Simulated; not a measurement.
# Simulated STM of Rh(110)-(2x1)-S added row, part 3 of 4

Wanted: filled- and empty-state images of Rh(110)-(2x1)-S added row.

Plane-wave DFT, PBE-D3(BJ), built-in PAW (the session's first sound run).

So far, work function, upper face (eV): step 2 (relaxing the slab) 5.03; step 3 (band densities for the images) 5.03.

### 4. Another functional: hamiltonian.xc = "r2scan"

This step: plane-wave DFT, r2SCAN, built-in PAW; Tersoff-Hamann images, but for the change named below.

The geometry is kept and the functional is r2SCAN; other changes against the main runs: but for the change named below files, cutoff 420 → 500 and no dispersion term, which doesn't act on the electrons.

input.yaml reads:

```yaml
crystal:
  lattice:
    - [3.8, 0.0, 0.0]
    - [0.0, 5.374011537, 0.0]
    - [0.0, 0.0, 23.274011537]
  atoms:
    - { symbol: Rh, position: [0.0, 0.0, 0.3652142213] }
    - { symbol: Rh, position: [0.0, 0.5, 0.3652142213] }
    - { symbol: Rh, position: [0.5, 0.25, 0.4229396754] }
    - { symbol: Rh, position: [0.5, 0.75, 0.4229396754] }
    - { symbol: Rh, position: [0.0, 0.0, 0.4777660502] }
    - { symbol: Rh, position: [0.0, 0.5, 0.4790666694] }
    - { symbol: Rh, position: [0.5, 0.2576100765, 0.5377290454] }
    - { symbol: Rh, position: [0.5, 0.7423899235, 0.5377290454] }
    - { symbol: Rh, position: [0.0, 0.0, 0.5890637072] }
    - { symbol: S, position: [0.5, 0.0, 0.6321088962] }
kpoints:
  mp_grid: { grid: [16, 12, 1] }
hamiltonian:
  xc: r2scan
scf:
  occupations: { method: fermi_dirac, width: 0.05 }
  convergence: { dr2_threshold: 1.0e-09 }
  n_extra_bands: 22
efield:
  axis: 3
  dipole_correction: true
  ramp_position: 0.97
  ramp_width: 0.06
output:
  band_densities: [{ e_range: [-0.4, 0] }, { e_range: [0, 0.4] }]
  write_potential: true
  write_density: true
  volumetric_format: npy
```

Run with:

```
> dft run input.yaml --threads 4 --pin off --max-ram 6144MiB --backend cpu --events-out ev --progress --plain --runs-dir out
```

Numbers of over 12 decimals in the logs are rounded to 6 here.

The log of the run:

```text
[...]
Crystal: 10 atoms, lattice volume = 475.284 Å³
Basis set: ecut = 500 eV, 11987 PW (Γ), exchange–correlation on 120×160×720 points (64 copies of the dense FFT grid, shifted against one another)
Bands: 102, of which v1, the nominal top of the filled ones, is band 80 counted from 1 (79 counted from 0)
Symmetry: 4 space group operations
[...]
k-points: 63 of 192
[...]
SCF iter   1: F=—  HF=-58638.367555 eV  |F-HF|=—  |Δ(HF+E_count)|=         —  Δρ=9.99e-3  dr2=7.28e-1  dr2_τ=1.11e-1  ethr=1.77e-3  p=-0.041 e·Å  D=-1.55e-2 V/Å  ΔV_dip=0.36 eV  dr2_dipole=5.78e-2  V_vac-E_F(+/−)=4.94/4.59 eV  ⟨swp⟩=7.9  Hψ=29169  notcnv=0  defer=262
[...]
SCF iter  16: F=-58638.457500 eV  HF=-58638.457500 eV  |F-HF|=4.37e-10  |Δ(HF+E_count)|=   2.23e-9  Δρ=1.98e-7  dr2=5.21e-10  dr2_τ=1.54e-11  ethr=1.00e-12  p=-0.074 e·Å  D=-2.84e-2 V/Å  ΔV_dip=0.66 eV  dr2_dipole=2.86e-11  V_vac-E_F(+/−)=5.17/4.51 eV  ⟨swp⟩=4.9  Hψ=18063  notcnv=0
SCF 1 converged in 16 iterations: F = -58638.457500 eV  dr2 = 5.21e-10
[...]
SCF converged after 16 iterations
an eigenvalue changed by more than its tolerance at an iteration that met the thresholds in force, so the SCF went on 2 times, its first undamped step at iteration 13: the last check found none over its tolerance
Free energy (F): -58638.457500 eV
[...]
Internal energy: -58638.327383 eV  (E = F + TS)
E sigma→0 (E₀):  -58638.392441 eV
Entropy (-TS):   -0.130117 eV (-13.012 meV/atom)
Fermi energy:    2.624844 eV
Dipole field:    D = -0.028346 V/Å  (p = -0.074454 e·Å, saw-weighted, corrected)
Work function:   Φ+ = 5.1745 eV   Φ− = 4.5147 eV
[...]
--- Band table (eV; the first three rows and the last of 63) ---
  k-point 0: bands = [... 76 lower, 2.6986, 2.7525, 2.7960, 2.8562, 3.0555, 3.1525, 3.3857, 3.4475, ... 18 higher]
  k-point 1: bands = [... 76 lower, 2.6217, 2.6955, 2.8493, 2.9265, 2.9973, 3.1541, 3.3178, 3.3989, ... 18 higher]
  k-point 2: bands = [... 76 lower, 2.4714, 2.6183, 2.8170, 2.8979, 3.0528, 3.0944, 3.2018, 3.2968, ... 18 higher]
  k-point 62: bands = [... 76 lower, 1.8006, 1.9033, 2.1296, 2.3626, 2.4068, 2.5212, 2.7605, 2.8052, ... 18 higher]
--- Band densities, each state counted as filled ---
  window                                       electrons  max residual (eV)  cut levels
  e_range: [-0.4, 0]                            6.354167             2.6e-6           0
  e_range: [0, 0.4]                             5.645833             7.9e-6           0
```

Wall time 4.5 min (4 threads of Intel Xeon Platinum 8488C (Sapphire Rapids), shared host); peak memory 4.9 GiB.

Numbers from this step:

```yaml
energy_at_zero_smearing: -58638.3924 eV
work_function_upper_face: 5.174 eV
work_function_lower_face: 4.515 eV
dipole_along_the_normal: -0.07445 e·Å
decay_constant_at_minus_0p4_v: 1.406 Å⁻¹
decay_constant_at_plus_0p4_v: 1.413 Å⁻¹
step_between_the_vacuum_levels: 0.6597 eV
```

Tip height over the top atom over a1 and a2. Constant current at the density 7.202e-06 e/Å^3, sample bias -0.4 V.

Ten even steps from '_' (2.02 Å) to '@' (3.41 Å):
```
********####%%%%%%@@@@@@@@@@@@@@@@@@@@@@@@@@%%%%%%####******
********######%%%%%%@@@@@@@@@@@@@@@@@@@@@@%%%%%%######******
++++******######%%%%%%%%@@@@@@@@@@@@@@%%%%%%%%######******++
++++++++******######%%%%%%%%%%%%%%%%%%%%%%######******++++++
========++++********######################********++++======
--------====++++++++**********************++++++++====------
::::::::------======++++++++++++++++++++++======------::::::
..........::::::----------==========----------::::::........
__________........::::::::::::::::::::::::::........________
______________........::::::::::::::::::........____________
__________........::::::::::::::::::::::::::........________
..........::::::----------==========----------::::::........
::::::::------======++++++++++++++++++++++======------::::::
--------====++++++++**********************++++++++====------
========++++********######################********++++======
++++++++******######%%%%%%%%%%%%%%%%%%%%%%######******++++++
++++******######%%%%%%%%@@@@@@@@@@@@@@%%%%%%%%######******++
********######%%%%%%@@@@@@@@@@@@@@@@@@@@@@%%%%%%######******
********####%%%%%%@@@@@@@@@@@@@@@@@@@@@@@@@@%%%%%%####******
******######%%%%%%@@@@@@@@@@@@@@@@@@@@@@@@@@%%%%%%######****
```
Columns: a1 from 0 to 0.967; rows upwards: a2 from 0 to 0.95.

Tip height over the top atom over a1 and a2. Constant current at the density 5.273e-06 e/Å^3, sample bias +0.4 V.

Values in Å, 12 rows by 16 columns, each cell a mean:
```
2.84 2.89 2.97 3.07 3.16 3.22 3.27 3.30 3.31 3.29 3.25 3.19 3.12 3.02 2.93 2.86
2.81 2.86 2.94 3.03 3.12 3.18 3.23 3.26 3.26 3.25 3.21 3.15 3.08 2.99 2.90 2.83
2.75 2.79 2.87 2.96 3.04 3.10 3.15 3.18 3.18 3.17 3.13 3.08 3.00 2.92 2.83 2.77
2.61 2.65 2.72 2.81 2.89 2.95 3.00 3.03 3.03 3.02 2.98 2.92 2.85 2.77 2.69 2.63
2.44 2.47 2.54 2.63 2.71 2.77 2.82 2.85 2.85 2.84 2.80 2.74 2.67 2.59 2.51 2.45
2.30 2.33 2.40 2.49 2.57 2.63 2.68 2.71 2.72 2.70 2.66 2.60 2.53 2.45 2.37 2.31
2.37 2.41 2.48 2.56 2.64 2.71 2.75 2.78 2.79 2.77 2.73 2.68 2.60 2.52 2.44 2.38
2.55 2.59 2.66 2.74 2.82 2.89 2.93 2.96 2.97 2.95 2.91 2.86 2.79 2.70 2.62 2.56
2.70 2.74 2.81 2.90 2.98 3.04 3.09 3.12 3.12 3.11 3.07 3.02 2.94 2.86 2.78 2.71
2.80 2.84 2.92 3.01 3.09 3.16 3.21 3.23 3.24 3.22 3.19 3.13 3.06 2.97 2.88 2.81
2.83 2.88 2.96 3.06 3.14 3.21 3.26 3.29 3.29 3.28 3.24 3.18 3.11 3.01 2.92 2.85
2.84 2.89 2.98 3.08 3.16 3.23 3.28 3.31 3.32 3.30 3.26 3.20 3.13 3.03 2.94 2.86
```
Columns: a1 from 0 to 0.967; rows upwards: a2 from 0 to 0.95.

The work function comes to 5.17 eV, +0.14 eV from the first level.

### 5. Another functional: hamiltonian.xc = "lda"

This step: plane-wave DFT, LDA, built-in PAW; Tersoff-Hamann images, but for the change named below.

The geometry is kept and the functional is LDA; other changes against the main runs: but for the change named below files and no dispersion term, which doesn't act on the electrons.

Changes to input.yaml since step 4:

```diff
@@ -19,3 +19,3 @@
 hamiltonian:
-  xc: r2scan
+  xc: lda
 scf:
```

The log of the run:

```text
[...]
Crystal: 10 atoms, lattice volume = 475.284 Å³
Basis set: ecut = 420 eV, 9229 PW (Γ)
Bands: 102, of which v1, the nominal top of the filled ones, is band 80 counted from 1 (79 counted from 0)
Symmetry: 4 space group operations
[...]
k-points: 63 of 192
[...]
SCF iter   1: F=—  HF=-57371.445668 eV  |F-HF|=—  |Δ(HF+E_count)|=         —  Δρ=9.80e-3  dr2=8.72e-1  ethr=1.77e-3  p=-0.041 e·Å  D=-1.55e-2 V/Å  ΔV_dip=0.36 eV  dr2_dipole=7.97e-2  V_vac-E_F(+/−)=4.95/4.59 eV  ⟨swp⟩=8.0  Hψ=29336  notcnv=0  defer=240
[...]
SCF iter  12: F=-57371.375549 eV  HF=-57371.375549 eV  |F-HF|=1.55e-9  |Δ(HF+E_count)|=   4.02e-9  Δρ=2.94e-7  dr2=6.31e-10  ethr=1.00e-12  p=-0.038 e·Å  D=-1.44e-2 V/Å  ΔV_dip=0.33 eV  dr2_dipole=1.62e-11  V_vac-E_F(+/−)=5.28/4.95 eV  ⟨swp⟩=15.8  Hψ=24392  notcnv=0
SCF 1 converged in 12 iterations: F = -57371.375549 eV  dr2 = 6.31e-10
[...]
SCF converged after 12 iterations
Free energy (F): -57371.375549 eV
[...]
Internal energy: -57371.238262 eV  (E = F + TS)
E sigma→0 (E₀):  -57371.306906 eV
Entropy (-TS):   -0.137287 eV (-13.729 meV/atom)
Fermi energy:    2.400574 eV
Dipole field:    D = -0.014379 V/Å  (p = -0.037767 e·Å, saw-weighted, corrected)
Work function:   Φ+ = 5.2809 eV   Φ− = 4.9462 eV
[...]
--- Band table (eV; the first three rows and the last of 63) ---
  k-point 0: bands = [... 76 lower, 2.4797, 2.5128, 2.5865, 2.6019, 2.8319, 2.8958, 3.1360, 3.1712, ... 18 higher]
  k-point 1: bands = [... 76 lower, 2.3758, 2.5176, 2.6197, 2.6600, 2.7801, 2.8945, 3.0609, 3.1223, ... 18 higher]
  k-point 2: bands = [... 76 lower, 2.2457, 2.4414, 2.6049, 2.6758, 2.7855, 2.8330, 2.9419, 3.0226, ... 18 higher]
  k-point 62: bands = [... 76 lower, 1.6118, 1.7028, 1.9097, 2.1533, 2.1653, 2.2735, 2.5322, 2.5484, ... 18 higher]
--- Band densities, each state counted as filled ---
  window                                       electrons  max residual (eV)  cut levels
  e_range: [-0.4, 0]                            6.666667             3.8e-6           0
  e_range: [0, 0.4]                             6.166667             2.6e-5           0
```

It took 2 min on 4 threads; peak memory 3.4 GiB.

This step gave:

```yaml
energy_at_zero_smearing: -57371.3069 eV
work_function_upper_face: 5.281 eV
work_function_lower_face: 4.946 eV
dipole_along_the_normal: -0.03777 e·Å
decay_constant_at_minus_0p4_v: 1.398 Å⁻¹
decay_constant_at_plus_0p4_v: 1.395 Å⁻¹
step_between_the_vacuum_levels: 0.3346 eV
```

Tip height over the top atom over a1 and a2. Constant current at the density 9.632e-06 e/Å^3, sample bias -0.4 V.

Ten even steps from '0' (1.95 Å) to '9' (3.41 Å):
```
666778889999999999998887766
666677888999999999988877666
556667778888999988887776665
455566677788888888777666555
444455566677777777666555444
233334445555666655554443333
111222333444444444433322211
000011122222333322222111000
000000111122222222111100000
000011122222333322222111000
111222333444444444433322211
233334445555666655554443333
444455566677777777666555444
455566677788888888777666555
556667778888999988887776665
666677888999999999988877666
666778889999999999998887766
666778889999999999998887766
```
Columns: a1 from 0 to 0.963; rows upwards: a2 from 0 to 0.944.

Tip height over the top atom over a1 and a2. Constant current at the density 6.873e-06 e/Å^3, sample bias +0.4 V.

Ten even steps from '_' (2.28 Å) to '@' (3.33 Å):
```
++++++****####%%%%@@@@@@@@@@@@@@@@@@@@%%%%####****++++
++++++****####%%%%%%@@@@@@@@@@@@@@@@%%%%%%####****++++
==++++++****####%%%%%%@@@@@@@@@@@@%%%%%%####****++++++
======++++****####%%%%%%%%%%%%%%%%%%%%####****++++====
----====++++******####################******++++====--
::::----====++++++********************++++++====----::
....::::::----====++++++++++++++++++++====----::::::..
______....::::------================------::::....____
________....::::::--------====--------::::::....______
______....::::------================------::::....____
....::::::----====++++++++++++++++++++====----::::::..
::::----====++++++********************++++++====----::
----====++++******####################******++++====--
======++++****####%%%%%%%%%%%%%%%%%%%%####****++++====
==++++++****####%%%%%%@@@@@@@@@@@@%%%%%%####****++++++
++++++****####%%%%%%@@@@@@@@@@@@@@@@%%%%%%####****++++
++++++****####%%%%@@@@@@@@@@@@@@@@@@@@%%%%####****++++
++++++****####%%%%@@@@@@@@@@@@@@@@@@@@%%%%####****++++
```
Columns: a1 from 0 to 0.963; rows upwards: a2 from 0 to 0.944.

The work function comes to 5.28 eV, +0.25 eV from the first level.

### 6. The same run with other settings

This step: plane-wave DFT, PBE-D3(BJ), built-in PAW; Tersoff-Hamann images.

A run with a changed input: it repeats the earlier run that gave the images with kpoints.mp_grid.grid from [16, 12, 1] to [4, 3, 1]; its output block differs too.

Changes to input.yaml since step 5:

```diff
@@ -17,5 +17,6 @@
 kpoints:
-  mp_grid: { grid: [16, 12, 1] }
+  mp_grid: { grid: [4, 3, 1] }
 hamiltonian:
-  xc: lda
+  xc: pbe
+  dispersion: d3bj
 scf:
```

The log of the run:

```text
[...]
Crystal: 10 atoms, lattice volume = 475.284 Å³
Basis set: ecut = 420 eV, 9229 PW (Γ)
Bands: 102, of which v1, the nominal top of the filled ones, is band 80 counted from 1 (79 counted from 0)
Symmetry: 4 space group operations
[...]
k-points: 6 of 12
[...]
SCF iter   1: F=—  HF=-58527.617080 eV  |F-HF|=—  |Δ(HF+E_count)|=         —  Δρ=9.08e-3  dr2=7.15e-1  ethr=1.77e-3  p=-0.041 e·Å  D=-1.55e-2 V/Å  ΔV_dip=0.36 eV  dr2_dipole=4.69e-2  V_vac-E_F(+/−)=4.75/4.39 eV  ⟨swp⟩=8.7  Hψ=2820  notcnv=0  defer=23
[...]
SCF iter  12: F=-58527.584009 eV  HF=-58527.584009 eV  |F-HF|=9.97e-10  |Δ(HF+E_count)|=   7.10e-9  Δρ=2.66e-7  dr2=6.10e-10  ethr=1.00e-12  p=-0.056 e·Å  D=-2.13e-2 V/Å  ΔV_dip=0.50 eV  dr2_dipole=2.26e-11  V_vac-E_F(+/−)=5.02/4.53 eV  ⟨swp⟩=16.3  Hψ=2389  notcnv=0
SCF 1 converged in 12 iterations: F = -58527.584009 eV  dr2 = 6.10e-10
[...]
SCF converged after 12 iterations
Free energy (F): -58527.584009 eV
[...]
Internal energy: -58527.437061 eV  (E = F + TS)
E sigma→0 (E₀):  -58527.510535 eV
Entropy (-TS):   -0.146948 eV (-14.695 meV/atom)
Fermi energy:    2.723787 eV
Dipole field:    D = -0.021291 V/Å  (p = -0.055923 e·Å, saw-weighted, corrected)
Work function:   Φ+ = 5.0250 eV   Φ− = 4.5295 eV
[...]
--- Band table (eV; the first three rows and the last of 6) ---
  k-point 0: bands = [... 76 lower, 2.8183, 2.8401, 2.9428, 2.9502, 3.1770, 3.2289, 3.4920, 3.5203, ... 18 higher]
  k-point 1: bands = [... 76 lower, 2.4199, 2.4950, 2.6112, 2.7050, 2.9184, 2.9334, 3.0652, 3.2840, ... 18 higher]
  k-point 2: bands = [... 76 lower, 2.4112, 2.5667, 2.7475, 2.7691, 3.0971, 3.2141, 3.2942, 3.3343, ... 18 higher]
  k-point 5: bands = [... 76 lower, 2.1781, 2.1816, 2.4900, 2.5068, 2.5553, 2.7073, 2.7945, 2.8818, ... 18 higher]
--- Band densities, each state counted as filled ---
  window                                       electrons  max residual (eV)  cut levels
  e_range: [-0.4, 0]                            7.000000             3.2e-6           0
  e_range: [0, 0.4]                             5.833333             1.6e-5           0
```

Run time: 13 s. Hardware: 4 threads; peak memory 1.3 GiB; 50 s of CPU time.

| quantity | this run | earlier run | difference |
| --- | --- | --- | --- |
| work function, upper face (eV) | 5.025 | 5.035 | -0.0097 |
| work function, lower face (eV) | 4.530 | 4.561 | -0.031 |
| dipole along the normal (e·Å) | -0.05592 | -0.05352 | -0.0024 |
| decay constant at -0.4 V (Å⁻¹) | 1.384 | 1.364 | 0.019 |
| corrugation at -0.4 V, setpoint from 3 Å (Å) | 1.455 | 1.491 | -0.037 |
| decay constant at +0.4 V (Å⁻¹) | 1.379 | 1.361 | 0.018 |
| corrugation at +0.4 V, setpoint from 3 Å (Å) | 1.594 | 1.023 | 0.57 |

What moves beyond 0.01 in its unit (for the dipole 0.5 % and 5e-5 e·Å, for corrugations under 0.1 Å a tenth of their size): corrugation at +0.4 V, setpoint from 3 Å (+0.572 Å), dipole along the normal (-0.00241 e·Å), corrugation at -0.4 V, setpoint from 3 Å (-0.0369 Å), work function, lower face (-0.0311 eV) and decay constant at -0.4 V (+0.0193 Å⁻¹), among others.

The change shows in the results, which are not taken further.

(Continued in part 4 of 4.)

[Logs are printed without paths, hosts, clocks, repeated set-up lines and the standing remarks that a program may print on its own settings, such as how far it seeks lower states.]

[Hosts, paths, dates, database ids (printed as entryN), source tags and the programs' standing remarks are cut or masked in the printed files.]
